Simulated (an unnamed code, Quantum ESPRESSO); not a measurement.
# honeycomb InAs, 1 layer: response to a perpendicular field, part 3 of 6

Aim: how honeycomb InAs, 1 layer screens a field along its normal, and what the field does to its bands.

Quantum ESPRESSO 7.5; plane-wave DFT, vdW-DF-cx, GBRV ultrasoft pseudopotentials made under PBE; geometry and cross-check by the unnamed code with PAW datasets.

So far. Step 3 (Ground state: no field): The run needed 12 iterations to bring the estimated error under 1e-09 Ry; the largest force on any atom, held or free, is 0.02 eV/Å. Step 4 (Potential by pp.x): The vacuum is flat to 0.1 meV/Å, so its level is well defined. Inside the slab the curve depends on the local part of the pseudopotentials; only the vacuum level has a meaning of its own.

## Step 5: Bands along a path: no field

A bands run reads the converged density and follows the path given under K_POINTS.

File f0.bands.in:

```
&control
  prefix = 'f0.bands'
  outdir = './out'
  pseudo_dir = './pseudo'
  calculation = 'bands'
  tefield = .true.
  dipfield = .true.
/
&system
  ibrav = 0
  nat = 2
  ntyp = 2
  ecutwfc = 40
  ecutrho = 200
  input_dft = 'vdw-df-cx'
  occupations = 'smearing'
  smearing = 'fd'
  degauss = 0.004
  edir = 3
  emaxpos = 0.97
  eopreg = 0.04
  eamp = 0.0
  nbnd = 15
/
&electrons
  conv_thr = 1e-07
  mixing_beta = 0.4
  electron_maxstep = 120
  mixing_mode = 'local-TF'
/
ATOMIC_SPECIES
  As  74.9216  as_pbe_v1.uspp.F.UPF
  In  114.8180  in_pbe_v1.4.uspp.F.UPF
CELL_PARAMETERS angstrom
  4.35999999999991 0.00000000000000 0.00000000000000
  -2.17999999999996 3.77587076050008 0.00000000000000
  0.00000000000000 0.00000000000000 17.66000000000000
ATOMIC_POSITIONS crystal
  As  0.666666666667 0.333333333333 0.481313703300
  In  0.333333333333 0.666666666667 0.518686296700
K_POINTS crystal_b
4
  0.0000000000 0.0000000000 0.0000000000 14
  0.5000000000 0.0000000000 0.0000000000 14
  0.3333333333 0.3333333333 0.0000000000 14
  0.0000000000 0.0000000000 0.0000000000 1
```

Command:

```
> cp -r out/f0.save out/f0.bands.save
> cp out/f0.xml out/f0.bands.xml
> OMP_NUM_THREADS=1 mpirun -n 4 pw.x -nk 4 -in f0.bands.in > f0.bands.out
```

The program printed:

```text
[banner, memory and clock lines left out]
Program PWSCF v.7.5 starts

          URL

     Presently no symmetry can be used with electric field

     IMPORTANT: XC functional enforced from input :
     Exchange-correlation= VDW-DF-CX
                           (   1   4  27   0   1   0   0)
     Any further DFT definition will be discarded
     Please, verify this is what you really want

     Atomic positions and unit cell read from directory:
     ./out/f0.bands.save/

     G-vector sticks info

     bravais-lattice index     =            0
     lattice parameter (alat)  =       8.2392  a.u.
     unit-cell volume          =    1961.9634 (a.u.)^3
     number of atoms/cell      =            2
     number of atomic types    =            2
     number of electrons       =        18.00
     number of Kohn-Sham states=           15
     kinetic-energy cutoff     =      40.0000  Ry
     charge density cutoff     =     200.0000  Ry
     Exchange-correlation= VDW-DF-CX
                           (   1   4  27   0   1   0   0)

     celldm(1)=   8.239206  celldm(2)=   0.000000  celldm(3)=   0.000000
     celldm(4)=   0.000000  celldm(5)=   0.000000  celldm(6)=   0.000000

     crystal axes: (cart. coord. in units of alat)
               a(1) = (   1.000000   0.000000   0.000000 )
               a(2) = (  -0.500000   0.866025   0.000000 )
               a(3) = (   0.000000   0.000000   4.050459 )

     reciprocal axes: (cart. coord. in units 2 pi/alat)
               b(1) = (  1.000000  0.577350 -0.000000 )
               b(2) = (  0.000000  1.154701  0.000000 )
               b(3) = (  0.000000 -0.000000  0.246886 )

     PseudoPot. # 1 for As read from file:
     ./pseudo/as_pbe_v1.uspp.F.UPF
     Pseudo is Ultrasoft + core correction, Zval =  5.0
     Generated by new atomic code, or converted to UPF format
     Using radial grid of  875 points,  6 beta functions with:
                l(1) =   0
                l(2) =   0
                l(3) =   1
                l(4) =   1
                l(5) =   2
                l(6) =   2
     Q(r) pseudized with  8 coefficients,  rinner =    1.300   1.300   1.300
                                                       1.300   1.300

     PseudoPot. # 2 for In read from file:
     ./pseudo/in_pbe_v1.4.uspp.F.UPF
     Pseudo is Ultrasoft + core correction, Zval = 13.0
     Generated by new atomic code, or converted to UPF format
     Using radial grid of  889 points,  6 beta functions with:
                l(1) =   0
                l(2) =   0
                l(3) =   1
                l(4) =   1
                l(5) =   2
                l(6) =   2
     Q(r) pseudized with  6 coefficients,  rinner =    1.400   1.400   1.400
                                                       1.400   1.400

     atomic species   valence    mass     pseudopotential
     As                5.00    74.92160     As( 1.00)
     In               13.00   114.81800     In( 1.00)

     No symmetry found

   Cartesian axes

     site n.     atom                  positions (alat units)
         1        As     tau(   1) = (   0.5000000   0.2886751   1.9495413  )
         2        In     tau(   2) = (  -0.0000000   0.5773503   2.1009174  )

     number of k points=    43  Fermi-Dirac smearing, width (Ry)=  0.0040
                       cart. coord. in units 2pi/alat
        k(    1) = (   0.0000000   0.0000000   0.0000000), wk =   0.0465116
        k(    2) = (   0.0357143   0.0206197   0.0000000), wk =   0.0465116
        k(    3) = (   0.0714286   0.0412393   0.0000000), wk =   0.0465116
        k(    4) = (   0.1071429   0.0618590   0.0000000), wk =   0.0465116
        k(    5) = (   0.1428571   0.0824786   0.0000000), wk =   0.0465116
        k(    6) = (   0.1785714   0.1030983   0.0000000), wk =   0.0465116
        k(    7) = (   0.2142857   0.1237179   0.0000000), wk =   0.0465116
        k(    8) = (   0.2500000   0.1443376   0.0000000), wk =   0.0465116
        k(    9) = (   0.2857143   0.1649572   0.0000000), wk =   0.0465116
        k(   10) = (   0.3214286   0.1855769   0.0000000), wk =   0.0465116
        k(   11) = (   0.3571429   0.2061965   0.0000000), wk =   0.0465116
        k(   12) = (   0.3928571   0.2268162   0.0000000), wk =   0.0465116
        k(   13) = (   0.4285714   0.2474358   0.0000000), wk =   0.0465116
        k(   14) = (   0.4642857   0.2680555   0.0000000), wk =   0.0465116
        k(   15) = (   0.5000000   0.2886751   0.0000000), wk =   0.0465116
        k(   16) = (   0.4880952   0.3092948   0.0000000), wk =   0.0465116
        k(   17) = (   0.4761905   0.3299144   0.0000000), wk =   0.0465116
        k(   18) = (   0.4642857   0.3505341   0.0000000), wk =   0.0465116
        k(   19) = (   0.4523810   0.3711537   0.0000000), wk =   0.0465116
        k(   20) = (   0.4404762   0.3917734   0.0000000), wk =   0.0465116
        k(   21) = (   0.4285714   0.4123930   0.0000000), wk =   0.0465116
        k(   22) = (   0.4166667   0.4330127   0.0000000), wk =   0.0465116
        k(   23) = (   0.4047619   0.4536324   0.0000000), wk =   0.0465116
        k(   24) = (   0.3928571   0.4742520   0.0000000), wk =   0.0465116
        k(   25) = (   0.3809524   0.4948717   0.0000000), wk =   0.0465116
        k(   26) = (   0.3690476   0.5154913   0.0000000), wk =   0.0465116
        k(   27) = (   0.3571429   0.5361110   0.0000000), wk =   0.0465116
        k(   28) = (   0.3452381   0.5567306   0.0000000), wk =   0.0465116
        k(   29) = (   0.3333333   0.5773503   0.0000000), wk =   0.0465116
        k(   30) = (   0.3095238   0.5361110   0.0000000), wk =   0.0465116
        k(   31) = (   0.2857143   0.4948717   0.0000000), wk =   0.0465116
        k(   32) = (   0.2619048   0.4536324   0.0000000), wk =   0.0465116
        k(   33) = (   0.2380952   0.4123930   0.0000000), wk =   0.0465116
        k(   34) = (   0.2142857   0.3711537   0.0000000), wk =   0.0465116
        k(   35) = (   0.1904762   0.3299144   0.0000000), wk =   0.0465116
        k(   36) = (   0.1666667   0.2886751   0.0000000), wk =   0.0465116
        k(   37) = (   0.1428571   0.2474358   0.0000000), wk =   0.0465116
        k(   38) = (   0.1190476   0.2061965   0.0000000), wk =   0.0465116
        k(   39) = (   0.0952381   0.1649572   0.0000000), wk =   0.0465116
        k(   40) = (   0.0714286   0.1237179   0.0000000), wk =   0.0465116
        k(   41) = (   0.0476190   0.0824786   0.0000000), wk =   0.0465116
        k(   42) = (   0.0238095   0.0412393   0.0000000), wk =   0.0465116
        k(   43) = (   0.0000000   0.0000000   0.0000000), wk =   0.0465116

     Dense  grid:    93829 G-vectors     FFT dimensions: (  40,  40, 160)

[...]
-17.0200 -16.9250 -16.9104 -16.8404 -16.8276 -13.1449  -5.8158  -4.1219
    -3.4237  -0.9395   0.3160   1.5702   1.9903   2.2528   2.8401

          k = 0.2143 0.1237 0.0000 (  8388 PWs)   bands (ev):

   -17.0202 -16.9269 -16.9086 -16.8418 -16.8239 -13.0494  -6.1286  -4.1321
    -3.5610  -0.8339   0.3064   1.6252   2.1104   2.4555   3.0057

          k = 0.2500 0.1443 0.0000 (  8382 PWs)   bands (ev):

   -17.0212 -16.9281 -16.9070 -16.8434 -16.8197 -12.9423  -6.4681  -4.0801
    -3.6959  -0.8035   0.2503   1.7059   2.2621   2.7050   3.1731

          k = 0.2857 0.1650 0.0000 (  8376 PWs)   bands (ev):

   -17.0231 -16.9286 -16.9055 -16.8448 -16.8153 -12.8274  -6.8075  -3.9891
    -3.8226  -0.8325   0.1656   1.7946   2.4508   2.9518   3.4469

          k = 0.3214 0.1856 0.0000 (  8370 PWs)   bands (ev):

   -17.0255 -16.9285 -16.9043 -16.8462 -16.8109 -12.7095  -7.1281  -3.9364
    -3.8751  -0.9039   0.0667   1.9020   2.6707   3.1758   3.7928

          k = 0.3571 0.2062 0.0000 (  8374 PWs)   bands (ev):

   -17.0282 -16.9279 -16.9035 -16.8473 -16.8068 -12.5951  -7.4155  -4.0338
    -3.7508  -1.0007  -0.0349   2.0393   2.9159   3.3875   4.0777

          k = 0.3929 0.2268 0.0000 (  8384 PWs)   bands (ev):

   -17.0308 -16.9271 -16.9029 -16.8483 -16.8032 -12.4919  -7.6570  -4.1120
    -3.6287  -1.1063  -0.1271   2.2071   3.1790   3.5694   4.1447

          k = 0.4286 0.2474 0.0000 (  8378 PWs)   bands (ev):

   -17.0329 -16.9264 -16.9024 -16.8489 -16.8005 -12.4088  -7.8408  -4.1692
    -3.5234  -1.2032  -0.1996   2.3946   3.4243   3.6572   4.1629

          k = 0.4643 0.2681 0.0000 (  8404 PWs)   bands (ev):

   -17.0343 -16.9259 -16.9022 -16.8494 -16.7988 -12.3545  -7.9562  -4.2040
    -3.4506  -1.2724  -0.2455   2.5709   3.4374   3.8341   4.2499

          k = 0.5000 0.2887 0.0000 (  8418 PWs)   bands (ev):

   -17.0348 -16.9258 -16.9022 -16.8496 -16.7983 -12.3355  -7.9956  -4.2157
    -3.4244  -1.2977  -0.2612   2.6553   3.3735   4.0534   4.1890

          k = 0.4881 0.3093 0.0000 (  8388 PWs)   bands (ev):

   -17.0346 -16.9258 -16.9021 -16.8494 -16.7983 -12.3337  -7.9950  -4.2429
    -3.4146  -1.2900  -0.2368   2.6572   3.3772   4.0169   4.1890

          k = 0.4762 0.3299 0.0000 (  8388 PWs)   bands (ev):

   -17.0341 -16.9259 -16.9024 -16.8493 -16.7987 -12.3283  -7.9935  -4.3188
    -3.3889  -1.2697  -0.1631   2.6624   3.3880   3.9134   4.1968

          k = 0.4643 0.3505 0.0000 (  8366 PWs)   bands (ev):

   -17.0332 -16.9261 -16.9026 -16.8490 -16.7991 -12.3195  -7.9912  -4.4299
    -3.3541  -1.2433  -0.0403   2.6697   3.4052   3.7708   4.2158

          k = 0.4524 0.3712 0.0000 (  8386 PWs)   bands (ev):

   -17.0322 -16.9263 -16.9031 -16.8487 -16.7999 -12.3076  -7.9885  -4.5628
    -3.3156  -1.2177   0.1293   2.6766   3.4253   3.6206   4.2448

          k = 0.4405 0.3918 0.0000 (  8390 PWs)   bands (ev):

   -17.0309 -16.9266 -16.9037 -16.8483 -16.8008 -12.2930  -7.9859  -4.7063
    -3.2759  -1.1971   0.3404   2.6784   3.4148   3.5159   4.2823

          k = 0.4286 0.4124 0.0000 (  8390 PWs)   bands (ev):

   -17.0295 -16.9269 -16.9042 -16.8478 -16.8018 -12.2761  -7.9839  -4.8517
    -3.2358  -1.1832   0.5852   2.6679   3.3191   3.5265   4.3265

          k = 0.4167 0.4330 0.0000 (  8386 PWs)   bands (ev):

   -17.0281 -16.9272 -16.9047 -16.8473 -16.8028 -12.2576  -7.9832  -4.9920
    -3.1958  -1.1762   0.8552   2.6370   3.2348   3.5682   4.3704

          k = 0.4048 0.4536 0.0000 (  8390 PWs)   bands (ev):

   -17.0267 -16.9275 -16.9052 -16.8468 -16.8038 -12.2382  -7.9841  -5.1218
    -3.1565  -1.1757   1.1408   2.5844   3.1872   3.6187   4.3879

          k = 0.3929 0.4743 0.0000 (  8396 PWs)   bands (ev):

   -17.0255 -16.9278 -16.9057 -16.8463 -16.8047 -12.2188  -7.9872  -5.2369
    -3.1185  -1.1806   1.4308   2.5203   3.1687   3.6755   4.3694

          k = 0.3810 0.4949 0.0000 (  8394 PWs)   bands (ev):

   -17.0245 -16.9280 -16.9061 -16.8459 -16.8055 -12.2005  -7.9923  -5.3339
    -3.0830  -1.1898   1.7096   2.4627   3.1623   3.7391   4.3423

          k = 0.3690 0.5155 0.0000 (  8384 PWs)   bands (ev):

   -17.0236 -16.9281 -16.9064 -16.8455 -16.8061 -12.1842  -7.9990  -5.4104
    -3.0515  -1.2015   1.9480   2.4366   3.1518   3.8139   4.3294

          k = 0.3571 0.5361 0.0000 (  8390 PWs)   bands (ev):

   -17.0231 -16.9282 -16.9066 -16.8452 -16.8066 -12.1711  -8.0061  -5.4652
    -3.0262  -1.2134   2.0936   2.4791   3.1296   3.9071   4.3403

          k = 0.3452 0.5567 0.0000 (  8384 PWs)   bands (ev):

   -17.0227 -16.9282 -16.9067 -16.8450 -16.8069 -12.1624  -8.0121  -5.4978
    -3.0094  -1.2228   2.1376   2.5699   3.1049   4.0226   4.2860

          k = 0.3333 0.5774 0.0000 (  8388 PWs)   bands (ev):

   -17.0226 -16.9283 -16.9068 -16.8450 -16.8070 -12.1593  -8.0146  -5.5085
    -3.0032  -1.2267   2.1431   2.6123   3.0964   4.1276   4.1733

          k = 0.3095 0.5361 0.0000 (  8394 PWs)   bands (ev):

   -17.0229 -16.9283 -16.9066 -16.8452 -16.8068 -12.1736  -7.9993  -5.4685
    -3.0310  -1.2060   2.1362   2.4938   3.0594   3.9896   4.1414

          k = 0.2857 0.4949 0.0000 (  8382 PWs)   bands (ev):

   -17.0234 -16.9285 -16.9062 -16.8455 -16.8064 -12.2199  -7.9405  -5.3575
    -3.1166  -1.1364   2.0555   2.3274   2.9201   3.6914   4.1799

          k = 0.2619 0.4536 0.0000 (  8368 PWs)   bands (ev):

   -17.0237 -16.9290 -16.9056 -16.8458 -16.8065 -12.2989  -7.8241  -5.1895
    -3.2517  -1.0202   1.8343   2.1856   2.8528   3.3461   3.9919

          k = 0.2381 0.4124 0.0000 (  8370 PWs)   bands (ev):

   -17.0235 -16.9297 -16.9052 -16.8459 -16.8074 -12.4064  -7.6443  -4.9776
    -3.4181  -0.8741   1.5713   1.9795   2.8752   3.0618   3.7081

          k = 0.2143 0.3712 0.0000 (  8388 PWs)   bands (ev):

   -17.0229 -16.9303 -16.9050 -16.8457 -16.8095 -12.5343  -7.4027  -4.7339
    -3.5966  -0.7236   1.3134   1.7584   2.6941   2.9788   3.5730

          k = 0.1905 0.3299 0.0000 (  8372 PWs)   bands (ev):

   -17.0218 -16.9306 -16.9052 -16.8450 -16.8126 -12.6732  -7.1066  -4.4698
    -3.7702  -0.6001   1.0754   1.5680   2.4680   2.8192   3.4066

          k = 0.1667 0.2887 0.0000 (  8372 PWs)   bands (ev):

   -17.0206 -16.9302 -16.9060 -16.8439 -16.8165 -12.8140  -6.7673  -4.1981
    -3.9226  -0.5389   0.8637   1.4346   2.2840   2.6074   3.1879

          k = 0.1429 0.2474 0.0000 (  8383 PWs)   bands (ev):

   -17.0198 -16.9290 -16.9073 -16.8427 -16.8209 -12.9490  -6.4008  -4.0537
    -3.9151  -0.5699   0.6777   1.3756   2.1404   2.4100   3.0185

          k = 0.1190 0.2062 0.0000 (  8399 PWs)   bands (ev):

   -17.0196 -16.9270 -16.9091 -16.8412 -16.8252 -13.0717  -6.0325  -4.1100
    -3.6646  -0.7037   0.5131   1.3930   2.0218   2.2481   2.8979

          k = 0.0952 0.1650 0.0000 (  8419 PWs)   bands (ev):

   -17.0200 -16.9243 -16.9111 -16.8398 -16.8291 -13.1776  -5.7031  -4.0780
    -3.4376  -0.9330   0.3686   1.4728   1.9134   2.1268   2.7629

          k = 0.0714 0.1237 0.0000 (  8403 PWs)   bands (ev):

   -17.0208 -16.9214 -16.9131 -16.8383 -16.8321 -13.2632  -5.4630  -3.9113
    -3.2495  -1.2457   0.2481   1.5942   1.8162   2.0400   2.4543

          k = 0.0476 0.0825 0.0000 (  8405 PWs)   bands (ev):

   -17.0218 -16.9188 -16.9149 -16.8372 -16.8344 -13.3259  -5.3308  -3.6060
    -3.1099  -1.6238   0.1574   1.7290   1.7397   1.9820   2.1826

          k = 0.0238 0.0412 0.0000 (  8397 PWs)   bands (ev):

   -17.0226 -16.9171 -16.9160 -16.8365 -16.8358 -13.3641  -5.2754  -3.2307
    -3.0243  -2.0240   0.1014   1.6898   1.8327   1.9576   2.0166

          k = 0.0000 0.0000 0.0000 (  8377 PWs)   bands (ev):

   -17.0229 -16.9164 -16.9164 -16.8362 -16.8362 -13.3770  -5.2611  -2.9955
    -2.9955  -2.2645   0.0824   1.6725   1.8626   1.9619   1.9619

     XML data file, pseudopotentials, collected wavefunctions

Note: The following floating-point exceptions are signalling: IEEE_UNDERFLOW_FLAG
Note: The following floating-point exceptions are signalling: IEEE_UNDERFLOW_FLAG
Note: The following floating-point exceptions are signalling: IEEE_UNDERFLOW_FLAG
Note: The following floating-point exceptions are signalling: IEEE_UNDERFLOW_FLAG
[key lines of the parts left out:]
Dipole field          0.0010 Ry au,
```

Numbers from this step:

- valence top, on the run's zero: -2.995 eV
- conduction bottom, on the run's zero: -2.264 eV

Band numbers count within the set of bands kept for display. Electronic bands along the path, in eV, zero at the highest filled level of the SCF mesh; v1 is the highest filled band, c1 the lowest empty one:

```
  point     v3     v2     v1    c1    c2    c3    c4
      Γ  -2.27   0.00   0.00  0.73  3.08  4.67  4.86
halfway  -3.47  -1.08  -0.70  2.19  3.25  4.70  5.26
      M  -5.00  -1.22  -0.43  1.70  2.73  5.65  6.37
halfway  -4.99  -2.00  -0.20  1.82  3.85  5.63  6.23
      K  -5.02  -2.51  -0.01  1.77  5.14  5.61  6.09
halfway  -3.77  -1.20  -0.93  2.46  3.86  4.43  5.28
      Γ  -2.27   0.00   0.00  0.73  3.08  4.67  4.86
```

The electronic bands as a text plot (rows in eV, shown from -5.0 to 5.0 only):

```
    4.7 |++++++++++++++               +       ++++++     ++++++++
    4.3 |                           ++           ++ +++++++
    3.9 |                          +               +++
    3.5 |       +++              ++                   +++++
    3.1 |+++++++   +++++        +                          ++++++
    2.7 |               ++++++++
    2.3 |       +++++++                        ++++++++++++
    1.8 |     ++       ++++++++++++++++++++++++            ++
    1.4 |  +++                                               +
    1.0 | +                                                   ++
    0.6 |+                                                      +
    0.2 |**                             **                    ***
   -0.2 | *******            ***********  *******        *******
   -0.7 |  ***   ****  ******                    ***    *    *
   -1.1 |     *****************                     *********
   -1.5 |                      **                  *
   -1.9 |                        ***           ****
   -2.3 |*****                      ***********            ******
   -2.7 |     ***                                        **
   -3.1 |        **                                     *
   -3.6 |          *                                ****
   -4.0 |           ***                            *
   -4.4 |              *                         **
   -4.8 |               *************************
         Γ                   M           K                      Γ
```

Along this path the valence top lies at Γ and the conduction bottom at Γ. The valence levels at Γ and K lie only 0.01 eV apart, so strain, functional or spin-orbit coupling can change their order.

(Part 3 of 6 ends here.)

[Logs are printed without paths, hosts, clocks, repeated set-up lines and the standing remarks that a program may print on its own settings, such as how far it seeks lower states.]

[Hosts, paths, dates, database ids (printed as entryN), source tags and the programs' standing remarks are cut or masked in the printed files.]

[Maps of the electrostatic potential energy from the unnamed code leave out the sawtooth potential of an applied field or a dipole correction, so their vacuum need not be flat; planar profiles and work functions include it.]
